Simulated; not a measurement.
# What other settings do to the phonons of MgI2 monolayer (1T), part 2 of 2

Wanted: the effect of changed and faulty phonon settings on MgI2 monolayer (1T).

DFT LDA, scalar-relativistic, plane waves, PAW.

So far, highest frequency on the path or at a solved wavevector (cm⁻¹): step 3 (the dispersion) 297.

## Step 4: Test: a larger cell

The change under test: a larger cell. A larger cell should soften most modes. Against the base run the input also has a 2×2×1 q mesh, its own field response in place of the typed tensors and a cap on SCF iterations.

File input.yaml:

```yaml
crystal:
  lattice:
    - [4.3156481283, 0.0, 0.0]
    - [-2.1578240642, 3.7374609129, 0.0]
    - [0.0, 0.0, 32.224]
  atoms:
    - { symbol: Mg, position: [0.0, 0.0, 0.3289473684] }
    - { symbol: I, position: [0.3333333333, 0.6666666667, 0.3834184131] }
    - { symbol: I, position: [0.6666666667, 0.3333333333, 0.2744763238] }
  periodic: [true, true, false]
kpoints:
  mp_grid: { grid: [6, 6, 1] }
hamiltonian:
  xc: lda
scf:
  occupations: { method: fixed }
  max_iter: 50
output:
  eigenvalues: true
phonons:
  method: dfpt
  dielectric: true
  qmesh: [2, 2, 1]
  temperatures: { t_max: 1000, t_step: 50 }
  qpath:
    path:
      - [0.0, 0.0, 0.0]
      - [0.5, 0.0, 0.0]
      - [0.33333333, 0.33333333, 0.0]
      - [0.0, 0.0, 0.0]
    npoints: 10
  isolated: true
```

Command:

```bash
$ dft run input.yaml --threads 4 --pin off --max-ram 14336MiB --backend cpu --events-out ev --progress --plain --runs-dir out
```

Numbers of over 12 decimals in the logs are rounded to 6 here.

Output:

```text
[...]
Crystal: 3 atoms, lattice volume = 519.759 Å³
Basis set: ecut = 420 eV, 10097 PW (Γ), exchange–correlation on 60×60×432 points (8 copies of the dense FFT grid, shifted against one another)
Bands: 27, of which v1, the nominal top of the filled ones, is band 22 counted from 1 (21 counted from 0)
Symmetry: 12 space group operations
k-points: 13 of 36 (irreducible under 2 space group operations, time reversal used)
[...]
SCF iter   1: F=—  HF=-16616.172969 eV  |F-HF|=—  |Δ(HF+E_count)|=         —  Δρ=2.19e-3  dr2=1.48e-2  ethr=1.77e-3  ⟨swp⟩=9.8  Hψ=1957  notcnv=0  defer=38
[...]
SCF iter   9: F=-16616.164689 eV  HF=-16616.164689 eV  |F-HF|=2.91e-11  |Δ(HF+E_count)|=   1.29e-9  Δρ=2.17e-8  dr2=4.01e-12  ethr=1.00e-12  ⟨swp⟩=43.5  Hψ=3848  notcnv=0
SCF 1 converged in 9 iterations: F = -16616.164689 eV  dr2 = 4.01e-12
[...]
Bands: 23, of which v1, the nominal top of the filled ones, is band 22 counted from 1 (21 counted from 0)
k-points: 12 of 36 (irreducible under 2 space group operations, time reversal used)
[...]
Eigensolver: Dense (12 Hₖ)
SCF iter   1: F=—  HF=-16616.160006 eV  |F-HF|=—  |Δ(HF+E_count)|=         —  Δρ=2.85e-5  dr2=2.31e-6  ethr=1.00e-1
[...]
SCF iter   4: F=-16616.160007 eV  HF=-16616.160007 eV  |F-HF|=4.56e-9  |Δ(HF+E_count)|=   1.53e-8  Δρ=6.28e-7  dr2=1.78e-9  ethr=3.42e-10
SCF 1 converged in 4 iterations: F = -16616.160007 eV  dr2 = 1.78e-9
[...]
SCF converged after 9 iterations
Free energy (F): -16616.164689 eV
[...]
Internal energy: -16616.164689 eV  (E = F + TS)
E sigma→0 (E₀):  -16616.164689 eV
Fermi energy:    -6.756152 eV
[...]
--- Band table (eV; the first three rows and the last of 13) ---
  k-point 0: bands = [... 18 lower, -6.9560, -6.9560, -6.7562, -6.7562, -3.3285, -2.1172, -0.4038, -0.3791, ... 1 higher]
  k-point 1: bands = [... 18 lower, -7.4043, -7.2068, -7.1985, -6.8216, -2.7343, -1.4776 (-1.4776°), -0.7785 (-0.7785°), -0.3677, ... 1 higher]
  k-point 2: bands = [... 18 lower, -7.9996, -7.5532, -7.2338, -7.0183, -3.0440, -1.4751, -0.7562 (-0.7562°), 0.0141, ... 1 higher]
  k-point 12: bands = [... 18 lower, -8.2378, -7.9195, -7.4679, -7.2156, -2.9196, -0.9001, -0.4996, -0.1493, ... 1 higher]
  ° read free of the cell's end (the report's vacuum.weakly_bound_levels)
[...]
ASR residual: 3.086e-5 → 0.000e0 eV/Å²; symmetrization residual: 1.119e-5 eV/Å²
[...]
ASR residual per site (eV/Å²): 2.38e-5 3.09e-5 2.39e-5
  Γ frequencies (cm⁻¹): 0.00 0.00 0.00 39.95 39.95 84.70 97.09 97.09 248.22
  ε∞ (high-frequency dielectric tensor):
        1.734175     0.000000     0.000000
        0.000000     1.734175     0.000000
        0.000000     0.000000     1.163845
[...]
1.882647     0.000000     0.000000
        0.000000     1.882647     0.000000
        0.000000     0.000000     0.420148
[...]
Born effective charges Z* (e; rows j = field, columns β = displacement):
    site 0:
         2.60182    0.00000   -0.00000
         0.00000    2.60182   -0.00000
        -0.00000   -0.00000    0.43988
    site 1:
        -1.30091   -0.00000    0.00000
        -0.00000   -1.30091    0.00000
         0.00000    0.00000   -0.21994
    site 2:
        -1.30091   -0.00000    0.00000
        -0.00000   -1.30091    0.00000
         0.00000    0.00000   -0.21994
  Z* charge neutrality: 1.259e-2 e pre-enforcement
  solved inside a basis spanned on kpoints, on 6×6×1 k-points, its susceptibility summed on 10×10×1: ε∞ is read to err by 3.4e-3, Z* by 2.7e-2 e (field_mesh: kpoints solves on kpoints); Z* is corrected for what the basis lacks
  optical modes at Γ without the LO–TO term, one row a degenerate level:
      ω (cm⁻¹)  modes    IR ((D/Å)²/amu)
         39.95      2             0.0000
         84.70      1             0.0000
         97.09      2            14.0821
        248.22      1             0.2013
--- Phonons (arbitrary-q DFPT): 2 irreducible q on the 2×2×1 mesh ---
[...]
interpolated dispersion: 31 rows × 9 modes
[...]
zero-point energy: 0.047369 eV/cell   skipped modes (ω ≤ 0): 3   left out of the sums: 1.03e-3 of the cell's modes: C_V's classical limit lies that fraction below 3 k_B per atom; for a crystal, a wire or a layer, F and S can be off by more, and a phonons.interpolated_qmesh denser along its periods is the remedy for the sampling
```

Run time: 75 s. Hardware: 4 threads of Intel Xeon 6975P-C (Granite Rapids), shared host; peak memory 1.6 GiB.

The run finished. A setting was moved off its sound value on purpose, so it serves as a test and not as the result.

The fault put into the input: a cell 6 % too long on each side.

## Step 5: Test: a typed displacement of 0.01 Å

The change under test: a typed displacement of 0.01 Å. A short step drowns in force noise and a long one picks up anharmonic terms. Against the base run the input also has finite displacements, to which this key belongs, in place of linear response, in a 2×2×1 supercell and no typed dielectric and Born tensors.

Changes to input.yaml since step 4:

```diff
@@ -2,5 +2,5 @@
   lattice:
-    - [4.3156481283, 0.0, 0.0]
-    - [-2.1578240642, 3.7374609129, 0.0]
-    - [0.0, 0.0, 32.224]
+    - [4.0713661588, 0.0, 0.0]
+    - [-2.0356830794, 3.5259065216, 0.0]
+    - [0.0, 0.0, 30.4]
   atoms:
@@ -16,3 +16,2 @@
   occupations: { method: fixed }
-  max_iter: 50
 output:
@@ -20,5 +19,4 @@
 phonons:
-  method: dfpt
-  dielectric: true
-  qmesh: [2, 2, 1]
+  method: fd
+  supercell: [2, 2, 1]
   temperatures: { t_max: 1000, t_step: 50 }
@@ -31,2 +29,2 @@
     npoints: 10
-  isolated: true
+  amplitude: 0.01
```

Output:

```text
[...]
Crystal: 12 atoms, lattice volume = 1745.599 Å³
Basis set: ecut = 420 eV, 34127 PW (Γ)
Bands: 106, of which v1, the nominal top of the filled ones, is band 88 counted from 1 (87 counted from 0)
Symmetry: 48 space group operations
k-points: 3 of 9
[...]
SCF iter   1: F=—  HF=-66465.724889 eV  |F-HF|=—  |Δ(HF+E_count)|=         —  Δρ=1.25e-7  dr2=2.80e-10  ethr=5.68e-12  ⟨swp⟩=3.0  Hψ=775  notcnv=0
[...]
SCF iter   2: F=-66465.724889 eV  HF=-66465.724889 eV  |F-HF|=2.18e-10  |Δ(HF+E_count)|=  2.76e-10  Δρ=4.41e-8  dr2=3.00e-11  ethr=1.00e-12  ⟨swp⟩=5.3  Hψ=1067  notcnv=0
SCF 1 converged in 2 iterations: F = -66465.724889 eV  dr2 = 3.00e-11
[...]
Symmetry: 2 space group operations
k-points: 4 of 9 (time reversal used)
iter 1 solved again at ethr=3.98e-8 eV; its pass at ethr=3.10e-3 eV (dr2=7.01e-5 eV) is discarded
[...]
SCF iter   8: F=-66465.724723 eV  HF=-66465.724723 eV  |F-HF|=4.80e-10  |Δ(HF+E_count)|=  2.91e-11  Δρ=3.80e-8  dr2=1.69e-11  ethr=1.00e-12  ⟨swp⟩=7.0  Hψ=1693  notcnv=0
SCF 2 converged in 8 iterations: F = -66465.724723 eV  dr2 = 1.69e-11
[...]
SCF iter   5: F=-66465.724721 eV  HF=-66465.724721 eV  |F-HF|=1.46e-10  |Δ(HF+E_count)|=  1.89e-10  Δρ=3.05e-8  dr2=1.16e-11  ethr=1.00e-12  ⟨swp⟩=5.2  Hψ=1616  notcnv=0
SCF 3 converged in 5 iterations: F = -66465.724721 eV  dr2 = 1.16e-11
[...]
SCF iter   7: F=-66465.724691 eV  HF=-66465.724691 eV  |F-HF|=5.53e-10  |Δ(HF+E_count)|=   1.48e-9  Δρ=9.48e-8  dr2=7.13e-11  ethr=1.00e-12  ⟨swp⟩=5.0  Hψ=2051  notcnv=0
SCF 4 converged in 7 iterations: F = -66465.724691 eV  dr2 = 7.13e-11
[...]
SCF iter   4: F=-66465.724690 eV  HF=-66465.724690 eV  |F-HF|=3.20e-10  |Δ(HF+E_count)|=  2.47e-10  Δρ=3.93e-8  dr2=3.71e-11  ethr=1.00e-12  ⟨swp⟩=7.0  Hψ=1701  notcnv=0
SCF 5 converged in 4 iterations: F = -66465.724690 eV  dr2 = 3.71e-11
SCF converged after 2 iterations
Free energy (F): -66465.724889 eV
[...]
Internal energy: -66465.724889 eV  (E = F + TS)
E sigma→0 (E₀):  -66465.724889 eV
Fermi energy:    -6.475985 eV
[...]
--- Forces (eV/Å), atoms counted from 1 ---
  atom   1  Mg     0.00000000    -0.00000000    -0.00000000
  atom   2  I     -0.00000000    -0.00000000    -0.00014199
  atom   3  I     -0.00000000     0.00000000     0.00014199
  atom   4  Mg     0.00000000     0.00000000     0.00000000
  atom   5  I     -0.00000000    -0.00000000    -0.00014199
  atom   6  I     -0.00000000     0.00000000     0.00014199
  atom   7  Mg    -0.00000000     0.00000000     0.00000000
  atom   8  I     -0.00000000    -0.00000000    -0.00014199
  atom   9  I     -0.00000000     0.00000000     0.00014199
  atom  10  Mg     0.00000000     0.00000000     0.00000000
  atom  11  I     -0.00000000    -0.00000000    -0.00014199
  atom  12  I     -0.00000000     0.00000000     0.00014199
  max |Σ_I F_I| component: 7.37e-18 eV/Å
--- Band table (eV) ---
  k-point 0: bands = [... 84 lower, -6.7761, -6.7761, -6.4760, -6.4760, -2.9523, -2.9523, -2.9523, -2.4283, ... 14 higher]
  k-point 1: bands = [... 84 lower, -7.1327, -7.0978, -6.8605, -6.5800, -2.4756, -2.2129, -2.2129, -1.7125, ... 14 higher]
  k-point 2: bands = [... 84 lower, -7.3093, -6.9869, -6.9869, -6.9869, -2.0932, -1.6244, -1.6244, -1.6244, ... 14 higher]
  ° read free of the cell's end (the report's vacuum.weakly_bound_levels)
--- Phonons: 4 displaced members + reference (amplitude 0.01 Å, Σ member SCF iterations 24) ---
  symmetry images taken by strict's conditions (phonons.symmetry_images: auto; settled by no image being taken that strict refuses); asymmetry of the core-correction force 9.2e-7 eV/Å at the most on a site, 6.5e-6 eV/Å summed over every site of the supercell
  ASR residual: 6.040e-3 → 0.000e0 eV/Å²; symmetrization residual: 2.090e-5 eV/Å²
  largest component of a force at the reference: 1.4e-4 eV/Å
  ASR residual per site (eV/Å²): 6.04e-3 1.08e-3 1.08e-3
  Γ frequencies (cm⁻¹): 0.00 0.00 0.00 64.65 64.65 106.37 185.32 185.32 296.84
[...]
```

It took 31 s on 4 threads; peak memory 3.2 GiB.

Numbers from this step:

- atoms in the supercell: 12
- sum-rule residual before enforcement: 0.006040 eV/Å²
- lowest frequency on the path: -11.82 cm⁻¹
- lowest optical zone-centre mode: 64.65 cm⁻¹

Without the LO-TO term. Patterns of degenerate modes are one choice out of their space. Modes at Γ, with each element's share of the kinetic energy:

```tsv
mode	frequency (cm⁻¹)	symmetry	Mg %	I %
1	0.0	acoustic	9	91
2	0.0	acoustic	9	91
3	0.0	acoustic	9	91
4	64.7	Eg	0	100
5	64.7	Eg	0	100
6	106.4	A1g	0	100
7	185.3	Eu	91	9
8	185.3	Eu	91	9
9	296.8	A2u	91	9
```

With finite displacements and a typed displacement of 0.01 Å in place of linear response, the modes at Γ move by less than 0.1 cm⁻¹.

## Step 6: Test: listed wavevectors

The change under test: listed wavevectors. Wavevectors can be solved one by one, with no interpolation. Against the base run the input also has no typed dielectric and Born tensors.

input.yaml, the sections that differ from step 5:

```yaml
phonons:
  method: dfpt
  qpoints: [[0.5, 0, 0], [0.5, 0.5, 0], [0.25, 0, 0]]
# crystal, kpoints, hamiltonian, scf, output: as in step 5
```

Output:

```text
Warning: the 6x6x1 k mesh does not hold 1 of the 3 requested q, among them q = (0.25, 0, 0) of phonons.qpoints (the mesh's divisions times q: (1.5, 0, 0)), which it misses. Where each spin channel of the converged state fills one whole number of bands, its own, at every k and k + q (a gapped crystal under scf.occupations.method: fixed, without spin polarisation, is such a state), the run solves such a q all the same, [...]
[...]
Crystal: 3 atoms, lattice volume = 436.400 Å³
Basis set: ecut = 420 eV (smoothed over ±3.0 %; plane waves to 437.0 eV, density to 1747.9 eV), 8917 PW (Γ), exchange–correlation on 60×60×432 points (8 copies of the dense FFT grid, shifted against one another)
Bands: 27, of which v1, the nominal top of the filled ones, is band 22 counted from 1 (21 counted from 0)
Symmetry: 12 space group operations
k-points: 7 of 36 (irreducible under 6 space group operations, time reversal used)
[...]
SCF iter   1: F=—  HF=-16616.437760 eV  |F-HF|=—  |Δ(HF+E_count)|=         —  Δρ=2.40e-3  dr2=1.13e-2  ethr=1.77e-3  ⟨swp⟩=10.3  Hψ=1059  notcnv=0  defer=18
[...]
SCF iter   9: F=-16616.431229 eV  HF=-16616.431229 eV  |F-HF|=2.18e-11  |Δ(HF+E_count)|=  3.75e-10  Δρ=2.11e-8  dr2=2.08e-12  ethr=1.00e-12  ⟨swp⟩=36.1  Hψ=2058  notcnv=0
SCF 1 converged in 9 iterations: F = -16616.431229 eV  dr2 = 2.08e-12
[...]
phonons.qpoints, q = [0.25, 0, 0]: solved on the whole k mesh, with every displacement of the atoms that it solves, because it does not carry the k mesh onto itself
[...]
SCF converged after 9 iterations
Free energy (F): -16616.431229 eV
[...]
Internal energy: -16616.431229 eV  (E = F + TS)
E sigma→0 (E₀):  -16616.431229 eV
Fermi energy:    -6.475988 eV
[...]
--- Band table (eV; the first three rows and the last of 7) ---
  k-point 0: bands = [... 18 lower, -6.7761, -6.7761, -6.4760, -6.4760, -2.4283, -1.6655 (-1.6654°), -0.4192 (-0.4236°), -0.3711, ... 1 higher]
  k-point 1: bands = [... 18 lower, -7.3764, -7.1327, -7.0978, -6.5800, -1.7125, -1.0882 (-1.0881°), -0.3792 (-0.3799°), -0.2831, ... 1 higher]
  k-point 2: bands = [... 18 lower, -8.1941, -7.5609, -7.1692, -6.8605, -2.4756, -1.1429, -0.6037 (-0.6036°), 0.3582, ... 1 higher]
  k-point 6: bands = [... 18 lower, -9.1690, -8.6423, -7.3775, -7.3775, -2.0932, -0.1407, -0.1407, 1.5222, ... 1 higher]
  ° read free of the cell's end (the report's vacuum.weakly_bound_levels)
--- Phonons (DFPT): 2 translations of the crystal for the acoustic sum rule + reference (Σ response iterations 6, closed at dr2 ≤ 4.3e-16 eV/Å²) ---
  ASR residual per site (eV/Å²): 2.50e-5 5.38e-6 5.38e-6
  list q = 0 in phonons.qpoints for the zone centre's modes and force constants
--- Phonons (arbitrary-q DFPT): 3 explicit q-points ---
  q = [0.5, 0, 0] (6 solved perturbations in 99 linear systems a pass and spin channel, the states on 20 of 36 k-point pairs; hermiticity 6.24e-6, symmetrization 1.12e-9, taken by the last average 3.45e-7): 58.12 58.47 65.76 79.03 87.48 106.28 186.16 186.54 265.52
[...]
q = [0.25, 0, 0] (9 solved perturbations on 36 of 36 k-point pairs, because it does not carry the k mesh onto itself; hermiticity 7.48e-6, symmetrization 3.44e-7, taken by the last average 5.76e-7): 27.33 40.44 64.86 68.13 90.68 102.14 185.17 218.76 257.82
[...]
```

Run time: 2.1 min. Hardware: 4 threads; peak memory 1.7 GiB.

This step gave:

| Property | Result |
| --- | --- |
| sum-rule residual before enforcement | 2.50e-5 eV/Å² |

Frequencies (cm⁻¹) solved at each listed wavevector; negative means imaginary. Points related by symmetry give equal rows. Frequencies by wavevector, by row:

```tsv
q in reciprocal lattice units	mode 1	mode 2	mode 3	mode 4	mode 5	mode 6	mode 7	mode 8	mode 9
0.5 0 0	58.1	58.5	65.8	79	87.5	106.3	186.2	186.5	265.5
0.5 0.5 0	58.1	58.5	65.8	79	87.5	106.3	186.2	186.5	265.5
0.25 0 0	27.3	40.4	64.9	68.1	90.7	102.1	185.2	218.8	257.8
```

Solved one by one, the lowest modes are 58.1 cm⁻¹ at q = (0.5, 0, 0), 58.1 cm⁻¹ at q = (0.5, 0.5, 0) and 27.3 cm⁻¹ at q = (0.25, 0, 0).

## Step 7: Results

| Item | Value |
| --- | --- |
| highest optical mode at the zone centre (no LO-TO term), base | 297 cm⁻¹ |
| lowest optical zone-centre mode, base | 64.6 cm⁻¹ |
| highest optical mode at the zone centre (no LO-TO term), a typed displacement of 0.01 Å | 297 cm⁻¹ |
| lowest optical zone-centre mode, a typed displacement of 0.01 Å | 64.7 cm⁻¹ |

What this shows: Of the tests that ran, the largest move (88.2 cm⁻¹) comes with a larger cell. With a larger cell the modes at Γ move by up to 88.2 cm⁻¹, and the result is not to be trusted. With finite displacements and a typed displacement of 0.01 Å in place of linear response, the modes at Γ move by less than 0.1 cm⁻¹. Solved one by one, the lowest modes are 58.1 cm⁻¹ at q = (0.5, 0, 0), 58.1 cm⁻¹ at q = (0.5, 0.5, 0) and 27.3 cm⁻¹ at q = (0.25, 0, 0). In a sheet or slab the interpolated bending branch near Γ is rough, since the rotational sum rule isn't imposed. Dielectric tensors refer to the cell with its vacuum. Spin-orbit coupling is left out, which can matter for the heavy elements here. The starting cell was built on a prototype and not taken from a measurement. These are harmonic frequencies at zero temperature: anharmonic shifts, linewidths and thermal expansion are left out.

[Logs are printed without paths, hosts, clocks, repeated set-up lines and the standing remarks that a program may print on its own settings, such as how far it seeks lower states.]

[Hosts, paths, dates, database ids (printed as entryN), source tags and the programs' standing remarks are cut or masked in the printed files.]
